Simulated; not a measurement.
# Barriers and T(E) in SiC/GaN/TiC, part 2 of 3

Aim: where the metal's Fermi level sits in the semiconductor's gap in SiC/GaN/TiC, and what the stack passes. The semiconductor is SiC zinc blende(111), undoped, with its far face capped by hydrogen, and the metal is TiC rock salt(111), with GaN zinc blende(111) between them (whole bilayers). After relaxation the nearest pair at the metal is Ti–Ga at 3.01 Å, at a slant. The common net has a side of 3.097 Å, which strains the semiconductor by +0.0 %, the layer between by -3.7 % and the metal by +1.1 %, against typed lattice constants near PBE's. The first steps treat the bulk crystals alone.

PBE DFT, plane waves, PAW files (the session's first sound run).

So far, transmission at the Fermi level (a spin, zone mean): step 5 (T(E) from the semiconductor into the metal, atomic planes …) 0.00165. Also channels of the lower lead: step 5 0.0278.

## (6) T(E) from the semiconductor into the metal, atomic planes in the barrier 6, gap between the electrodes 10.42 Å

System of this step: SiC/GaN/TiC. The cell holds 35 atoms: 14 C, 7 Si, 3 N, 3 Ga, 7 Ti and 1 H. Its edges and angles: a = 3.097 Å, b = 3.097 Å, c = 57.311 Å, α = 90.0°, β = 90.0°, γ = 120.0°. Regions: left electrode, 14 atoms (7 C and 7 Si); barrier, 6 atoms (3 N and 3 Ga); right electrode, 14 atoms (7 Ti and 7 C). Vacuum lies along c.

A thicker layer between them.

File input.yaml:

```yaml
crystal:
  lattice:
    - [3.097, 0.0, 0.0]
    - [-1.5485, 2.6820806755, 0.0]
    - [0.0, 0.0, 57.3109667372]
  atoms:
    - { symbol: C, position: [0.66666667, 0.33333333, 0.1413342064] }
    - { symbol: Si, position: [0.0, 0.0, 0.1523636719] }
    - { symbol: C, position: [0.0, 0.0, 0.1854561707] }
    - { symbol: Si, position: [0.33333333, 0.66666667, 0.1964856363] }
    - { symbol: C, position: [0.33333333, 0.66666667, 0.2295781351] }
    - { symbol: Si, position: [0.66666667, 0.33333333, 0.2406076006] }
    - { symbol: C, position: [0.66666667, 0.33333333, 0.2737000994] }
    - { symbol: Si, position: [0.0, 0.0, 0.284729565] }
    - { symbol: C, position: [0.0, 0.0, 0.3178220637] }
    - { symbol: Si, position: [0.33333333, 0.66666667, 0.3288515293] }
    - { symbol: C, position: [0.33333333, 0.66666667, 0.3619440281] }
    - { symbol: Si, position: [0.66666667, 0.33333333, 0.3729734937] }
    - { symbol: C, position: [0.66666667, 0.33333333, 0.4062641352] }
    - { symbol: Si, position: [0.0, 0.0, 0.4167904003] }
    - { symbol: "N", position: [0.0, 0.0, 0.4478606727] }
    - { symbol: Ga, position: [0.33333333, 0.66666667, 0.4616316307] }
    - { symbol: "N", position: [0.33333333, 0.66666667, 0.4946995945] }
    - { symbol: Ga, position: [0.66666667, 0.33333333, 0.5083914924] }
    - { symbol: "N", position: [0.66666667, 0.33333333, 0.5415739389] }
    - { symbol: Ga, position: [0.0, 0.0, 0.5563435189] }
    - { symbol: Ti, position: [0.33333333, 0.66666667, 0.5986155761] }
    - { symbol: C, position: [0.66666667, 0.33333333, 0.6169046557] }
    - { symbol: Ti, position: [0.0, 0.0, 0.6392744055] }
    - { symbol: C, position: [0.33333333, 0.66666667, 0.6609639439] }
    - { symbol: Ti, position: [0.66666667, 0.33333333, 0.6826534823] }
    - { symbol: C, position: [0.0, 0.0, 0.7043430207] }
    - { symbol: Ti, position: [0.33333333, 0.66666667, 0.7260325591] }
    - { symbol: C, position: [0.66666667, 0.33333333, 0.7477220975] }
    - { symbol: Ti, position: [0.0, 0.0, 0.7694116359] }
    - { symbol: C, position: [0.33333333, 0.66666667, 0.7911011742] }
    - { symbol: Ti, position: [0.66666667, 0.33333333, 0.8127907126] }
    - { symbol: C, position: [0.0, 0.0, 0.834480251] }
    - { symbol: Ti, position: [0.33333333, 0.66666667, 0.8561697894] }
    - { symbol: C, position: [0.66666667, 0.33333333, 0.8778593278] }
    - { symbol: H, position: [0.66666667, 0.33333333, 0.1221406722] }
kpoints:
  mp_grid: { grid: [12, 12, 1] }
scf:
  occupations: { method: fermi_dirac, width: 0.1 }
  max_iter: 150
hamiltonian:
  xc: pbe
efield:
  axis: 3
  dipole_correction: true
output:
  transmission:
    kmesh: [18, 18]
    e_range: [-2.5, 2.5]
    de: 0.05
    leads: [[5, 7], [27, 29]]
  dos: { projected: true, e_range: [-6, 5], de: 0.05 }
  write_potential: true
  write_density: true
  volumetric_format: npy
```

Started as:

```
dft run input.yaml --threads 4 --pin off --max-ram 16384MiB --backend cpu --events-out ev --progress --plain --runs-dir out
```

Elapsed: 2.5 min, on 4 threads of Arm Neoverse V2, shared host; peak memory 2.7 GiB; 9.7 min of CPU time.

Numbers from this step:

```yaml
free_energy: -37990.7664 eV
fermi_energy: 8.343 eV
transmission_at_the_fermi_level_a_spin_zone_mean: 6.93e-5
potential_step_in_the_lower_lead: 120.8 meV
potential_step_in_the_upper_lead: 42 meV
```

One spin. The transmission, zone mean by energy, zero at the Fermi level:

energy (eV), transmission, zone mean and a bar:
```
    -2.50      0.011 ###
    -2.40      0.023 ######
    -2.35      0.007 ##
    -2.25      0.032 #########
    -2.10      0.003 #
    -1.95      0.008 ##
    -1.80      0.009 ###
    -1.70      0.004 #
    -1.55      0.000 
    -1.40      0.000 
    -1.30      0.000 
    -1.15      0.000 
    -1.00      0.000 
    -0.90      0.000 
    -0.75      0.000 
    -0.60      0.000 
    -0.45      0.000 
    -0.35      0.000 
    -0.20      0.000 
    -0.05      0.000 
     0.00      0.000 
     0.05      0.000 
     0.20      0.001 
     0.35      0.004 #
     0.45      0.008 ##
     0.60      0.034 #########
     0.75      0.104 #############################
     0.90      0.034 ##########
     1.00      0.021 ######
     1.15      0.012 ###
     1.30      0.009 ##
     1.40      0.007 ##
     1.55      0.007 ##
     1.70      0.008 ##
     1.80      0.012 ###
     1.95      0.025 #######
     2.10      0.030 ########
     2.25      0.074 #####################
     2.35      0.079 ######################
     2.50      0.107 ##############################
```

One spin. Table of open channels, zone mean by energy, zero at the Fermi level:

| energy (eV) | lower lead | upper lead |
| --- | --- | --- |
| -2.50 | 0.972 | 1.73 |
| -2.35 | 0.75 | 2.16 |
| -2.25 | 0.620 | 2.14 |
| -2.10 | 0.472 | 2.03 |
| -1.95 | 0.380 | 1.86 |
| -1.80 | 0.287 | 1.73 |
| -1.70 | 0.157 | 1.71 |
| -1.55 | 0.00926 | 1.44 |
| -1.40 | 0 | 1.31 |
| -1.30 | 0 | 1.30 |
| -1.15 | 0 | 1.09 |
| -1.00 | 0 | 0.981 |
| -0.90 | 0 | 0.944 |
| -0.75 | 0 | 0.796 |
| -0.60 | 0 | 0.685 |
| -0.45 | 0 | 0.537 |
| -0.35 | 0 | 0.352 |
| -0.20 | 0 | 0.333 |
| -0.05 | 0.00926 | 0.324 |
| 0.00 | 0.0278 | 0.435 |
| 0.05 | 0.0278 | 0.426 |
| 0.20 | 0.0648 | 0.444 |
| 0.35 | 0.120 | 0.593 |
| 0.45 | 0.120 | 0.611 |
| 0.60 | 0.176 | 0.648 |
| 0.75 | 0.176 | 0.827 |
| 0.90 | 0.231 | 0.935 |
| 1.00 | 0.306 | 0.910 |
| 1.15 | 0.306 | 1.00 |
| 1.30 | 0.343 | 1.08 |
| 1.40 | 0.361 | 1.15 |
| 1.55 | 0.472 | 1.23 |
| 1.70 | 0.528 | 1.30 |
| 1.80 | 0.565 | 1.34 |
| 1.95 | 0.602 | 1.38 |
| 2.10 | 0.639 | 1.38 |
| 2.25 | 0.75 | 1.62 |
| 2.35 | 0.806 | 1.56 |
| 2.50 | 0.898 | 1.78 |

Transmission over k1 and k2. At 0.0000 eV from the Fermi level.

Values in units of 1e-3, 12 rows by 16 columns, each cell a mean:
```
0.3 1.9 0.0 0.0 0.0 0.0 0.0 0.0 2.2 0.0 0.0 0.0 0.0 0.0 0.0 0.0
0.0 0.0 0.0 0.0 0.0 0.0 0.0 0.0 0.0 0.0 0.0 0.0 0.0 0.0 0.0 0.0
0.0 0.0 0.0 0.0 0.0 0.0 0.0 0.0 0.0 0.0 0.0 0.0 0.0 0.0 0.0 0.0
0.0 0.0 0.0 0.0 0.0 0.0 0.0 0.0 0.0 0.0 0.0 0.0 0.0 0.0 0.0 0.0
0.0 0.0 0.0 0.0 0.0 0.0 0.0 0.0 0.0 0.0 0.0 0.0 0.0 0.0 0.0 0.0
0.3 1.9 0.0 0.0 0.0 0.0 0.0 0.0 0.0 0.0 0.0 0.0 0.0 0.0 0.0 2.2
0.0 0.0 0.0 0.0 0.0 0.0 0.0 0.0 0.0 0.0 0.0 0.0 0.0 0.0 0.0 0.0
0.0 0.0 0.0 0.0 0.0 0.0 0.0 0.0 0.0 0.0 0.0 0.0 0.0 0.0 0.0 0.0
0.0 0.0 0.0 0.0 0.0 0.0 0.0 0.0 0.0 0.0 0.0 0.0 0.0 0.0 0.0 0.0
0.0 0.0 0.0 0.0 0.0 0.0 0.0 0.0 0.0 0.0 0.0 0.0 0.0 0.0 0.0 0.0
0.0 0.0 0.0 0.0 0.0 0.0 0.0 0.0 1.1 0.0 0.0 0.0 0.0 0.0 0.0 1.1
0.0 0.0 0.0 0.0 0.0 0.0 0.0 0.0 1.1 0.0 0.0 0.0 0.0 0.0 0.0 1.1
```
Columns: k1 (b1) from -0.5 to 0.444; rows upwards: k2 (b2) from -0.5 to 0.444.

Projected DOS an atom over height of the atomic layer and energy from the Fermi level. Layers: H C Si C Si C Si C Si C Si C Si C Si N Ga N Ga N Ga Ti C Ti C Ti C Ti C Ti C Ti C Ti C; projections on atoms miss part of the total, and the computed bands can run out at the top of the range; a column is the mean of 3 neighbouring layers, the last of those left over.

Values in states/eV, 22 rows by 12 columns, each cell a mean:
```
0.08 0.08 0.10 0.09 0.10 0.11 0.10 0.28 0.15 0.18 0.15 0.08
0.25 0.26 0.34 0.30 0.34 0.23 0.31 0.60 0.30 0.35 0.23 0.29
0.24 0.26 0.28 0.25 0.35 0.33 0.36 1.23 1.41 2.09 1.45 2.18
0.24 0.31 0.43 0.30 0.36 0.37 0.21 0.96 0.77 1.12 0.64 0.83
0.16 0.13 0.15 0.20 0.30 0.32 0.15 1.44 1.00 1.73 1.11 1.21
0.12 0.14 0.17 0.13 0.16 0.24 0.11 1.30 0.49 1.02 0.50 0.63
0.05 0.11 0.12 0.15 0.21 0.14 0.06 0.68 0.53 0.66 0.43 0.45
0.02 0.07 0.08 0.08 0.10 0.06 0.05 0.53 0.31 0.52 0.35 0.29
0.01 0.04 0.06 0.05 0.08 0.04 0.18 1.05 0.20 0.31 0.22 0.33
0.00 0.01 0.02 0.04 0.05 0.01 0.03 0.42 0.13 0.17 0.31 1.14
0.00 0.00 0.01 0.01 0.02 0.00 0.02 0.42 0.19 0.15 0.14 0.66
0.00 0.00 0.00 0.00 0.00 0.00 0.02 0.13 0.23 0.24 0.20 1.05
0.01 0.01 0.00 0.00 0.00 0.06 0.76 0.64 0.40 0.43 0.43 0.67
0.13 0.14 0.08 0.06 0.01 0.04 0.31 0.36 0.72 0.69 0.59 0.81
0.21 0.37 0.26 0.29 0.06 0.20 0.38 0.55 1.25 1.19 1.12 0.73
0.31 0.62 0.42 0.51 0.21 0.33 0.36 1.43 1.16 1.14 1.25 0.69
0.34 0.63 0.41 0.63 0.34 0.53 0.40 0.77 0.61 0.51 0.70 0.29
0.32 0.63 0.47 0.62 0.45 0.72 0.50 0.57 0.61 0.49 0.69 0.20
0.34 0.64 0.50 0.58 0.44 0.67 0.42 0.48 0.49 0.49 0.54 0.16
0.30 0.58 0.46 0.59 0.47 0.69 0.34 0.41 0.29 0.26 0.28 0.07
0.34 0.45 0.35 0.50 0.42 0.66 0.29 0.20 0.17 0.14 0.12 0.03
0.36 0.32 0.33 0.41 0.39 0.41 0.18 0.04 0.03 0.02 0.01 0.00
```
Columns: height of the atomic layer (Å) from 7.94 to 49.7 (not evenly spaced); rows upwards: energy from the Fermi level (eV) from -6 to 5.

The semiconductor's channels close between -1.55 and -0.15 eV. In the worse lead the potential repeats within 121 meV, which the program flags as too much for a lead, so a field runs through the lead, as a polar stacking gives, or the lead is short. At one or more of this run's solves the program warned of density in the dipole ramp over its bound, where dipole, forces and levels can be off.

## (7) T(E) from the semiconductor into the metal, atomic planes in the barrier 8, gap between the electrodes 13.11 Å

System of this step: SiC/GaN/TiC. The cell holds 37 atoms: 14 C, 7 Si, 4 N, 4 Ga, 7 Ti and 1 H. Cell: a = 3.097 Å, b = 3.097 Å, c = 59.997 Å, α = 90.0°, β = 90.0°, γ = 120.0°. Regions: left electrode, 14 atoms (7 C and 7 Si); barrier, 8 atoms (4 N and 4 Ga); right electrode, 14 atoms (7 Ti and 7 C). Vacuum lies along c.

File input.yaml:

```yaml
crystal:
  lattice:
    - [3.097, 0.0, 0.0]
    - [-1.5485, 2.6820806755, 0.0]
    - [0.0, 0.0, 59.9973807323]
  atoms:
    - { symbol: C, position: [0.66666667, 0.33333333, 0.1350058936] }
    - { symbol: Si, position: [0.0, 0.0, 0.1455415091] }
    - { symbol: C, position: [0.0, 0.0, 0.177152274] }
    - { symbol: Si, position: [0.33333333, 0.66666667, 0.1876878895] }
    - { symbol: C, position: [0.33333333, 0.66666667, 0.2192986544] }
    - { symbol: Si, position: [0.66666667, 0.33333333, 0.2298342699] }
    - { symbol: C, position: [0.66666667, 0.33333333, 0.2614450348] }
    - { symbol: Si, position: [0.0, 0.0, 0.2719806503] }
    - { symbol: C, position: [0.0, 0.0, 0.3035914152] }
    - { symbol: Si, position: [0.33333333, 0.66666667, 0.3141270307] }
    - { symbol: C, position: [0.33333333, 0.66666667, 0.3457377956] }
    - { symbol: Si, position: [0.66666667, 0.33333333, 0.3562734111] }
    - { symbol: C, position: [0.66666667, 0.33333333, 0.3880734468] }
    - { symbol: Si, position: [0.0, 0.0, 0.3981283929] }
    - { symbol: "N", position: [0.0, 0.0, 0.4278074777] }
    - { symbol: Ga, position: [0.33333333, 0.66666667, 0.4409618338] }
    - { symbol: "N", position: [0.33333333, 0.66666667, 0.4725491623] }
    - { symbol: Ga, position: [0.66666667, 0.33333333, 0.4856279984] }
    - { symbol: "N", position: [0.66666667, 0.33333333, 0.5173246835] }
    - { symbol: Ga, position: [0.0, 0.0, 0.5304035196] }
    - { symbol: "N", position: [0.0, 0.0, 0.5621002047] }
    - { symbol: Ga, position: [0.33333333, 0.66666667, 0.5762084691] }
    - { symbol: Ti, position: [0.66666667, 0.33333333, 0.6165877729] }
    - { symbol: C, position: [0.0, 0.0, 0.6340579495] }
    - { symbol: Ti, position: [0.33333333, 0.66666667, 0.655426082] }
    - { symbol: C, position: [0.66666667, 0.33333333, 0.67614446] }
    - { symbol: Ti, position: [0.0, 0.0, 0.696862838] }
    - { symbol: C, position: [0.33333333, 0.66666667, 0.717581216] }
    - { symbol: Ti, position: [0.66666667, 0.33333333, 0.738299594] }
    - { symbol: C, position: [0.0, 0.0, 0.759017972] }
    - { symbol: Ti, position: [0.33333333, 0.66666667, 0.77973635] }
    - { symbol: C, position: [0.66666667, 0.33333333, 0.8004547281] }
    - { symbol: Ti, position: [0.0, 0.0, 0.8211731061] }
    - { symbol: C, position: [0.33333333, 0.66666667, 0.8418914841] }
    - { symbol: Ti, position: [0.66666667, 0.33333333, 0.8626098621] }
    - { symbol: C, position: [0.0, 0.0, 0.8833282401] }
    - { symbol: H, position: [0.66666667, 0.33333333, 0.1166717599] }
kpoints:
  mp_grid: { grid: [12, 12, 1] }
scf:
  occupations: { method: fermi_dirac, width: 0.1 }
  max_iter: 150
hamiltonian:
  xc: pbe
efield:
  axis: 3
  dipole_correction: true
output:
  transmission:
    kmesh: [18, 18]
    e_range: [-2.5, 2.5]
    de: 0.05
    leads: [[5, 7], [29, 31]]
  dos: { projected: true, e_range: [-6, 5], de: 0.05 }
  write_potential: true
  write_density: true
  volumetric_format: npy
```

Elapsed: 3 min, on 4 threads; peak memory 2.9 GiB; 12 min of CPU time.

The semiconductor's channels close between -1.55 and -0.15 eV. In the worse lead the potential repeats within 128 meV, which the program flags as too much for a lead, so a field runs through the lead, as a polar stacking gives, or the lead is short. At one or more of this run's solves the program warned of density in the dipole ramp over its bound, where dipole, forces and levels can be off.

## (8) Comparing the runs

Times are for 4 threads of Arm Neoverse V2, shared host. The runs compared:

| no. | gap between the electrodes (Å) | potential step in the lower lead (meV) | time | memory (GiB) |
| --- | --- | --- | --- | --- |
| 1 | 7.73 | 90.3 | 2.4 min | 2.4 |
| 2 | 10.42 | 120.8 | 2.5 min | 2.7 |
| 3 | 13.11 | 128.3 | 3 min | 2.9 |

The runs together. Table of transmission, zone mean by energy, zero at the Fermi level:

| energy (eV) | 7.73 | 10.42 | 13.11 |
| --- | --- | --- | --- |
| -2.50 | 0.0260 | 0.0111 | 0.00279 |
| -2.35 | 0.0241 | 0.00744 | 0.00826 |
| -2.25 | 0.0543 | 0.0317 | 0.0177 |
| -2.15 | 0.0352 | 0.00289 | 0.00155 |
| -2.00 | 0.0216 | 0.00805 | 0.0116 |
| -1.80 | 0.0539 | 0.00896 | 6.3e-4 |
| -1.65 | 0.0227 | 0.00575 | 0.00156 |
| -1.45 | 0 | 0 | 0 |
| -1.30 | 0 | 0 | 0 |
| -1.10 | 0 | 0 | 0 |
| -0.95 | 0 | 0 | 0 |
| -0.80 | 0 | 0 | 0 |
| -0.60 | 0 | 0 | 0 |
| -0.45 | 0 | 0 | 0 |
| -0.25 | 0 | 0 | 0 |
| -0.10 | 0 | 0 | 0 |
| 0.00 | 0.00165 | 6.9e-5 | 9.5e-6 |
| 0.10 | 0.00619 | 4.8e-4 | 7.5e-5 |
| 0.25 | 0.00808 | 0.00124 | 2.3e-4 |
| 0.45 | 0.0436 | 0.00757 | 0.00141 |
| 0.60 | 0.108 | 0.0339 | 0.00645 |
| 0.70 | 0.143 | 0.0842 | 0.0218 |
| 0.80 | 0.134 | 0.0990 | 0.0508 |
| 0.95 | 0.0702 | 0.0310 | 0.0137 |
| 1.10 | 0.0377 | 0.0135 | 0.00647 |
| 1.30 | 0.0221 | 0.00851 | 0.00476 |
| 1.45 | 0.0164 | 0.00717 | 0.00487 |
| 1.65 | 0.0177 | 0.00732 | 0.00684 |
| 1.80 | 0.0249 | 0.0118 | 0.0116 |
| 2.00 | 0.0546 | 0.0297 | 0.0277 |
| 2.15 | 0.0837 | 0.0433 | 0.0392 |
| 2.30 | 0.114 | 0.0809 | 0.0812 |
| 2.35 | 0.104 | 0.0787 | 0.0564 |
| 2.50 | 0.0899 | 0.107 | 0.0556 |

(Continued in part 3 of 3.)

[Logs are printed without paths, hosts, clocks, repeated set-up lines and the standing remarks that a program may print on its own settings, such as how far it seeks lower states.]

[Hosts, paths, dates, database ids (printed as entryN), source tags and the programs' standing remarks are cut or masked in the printed files.]
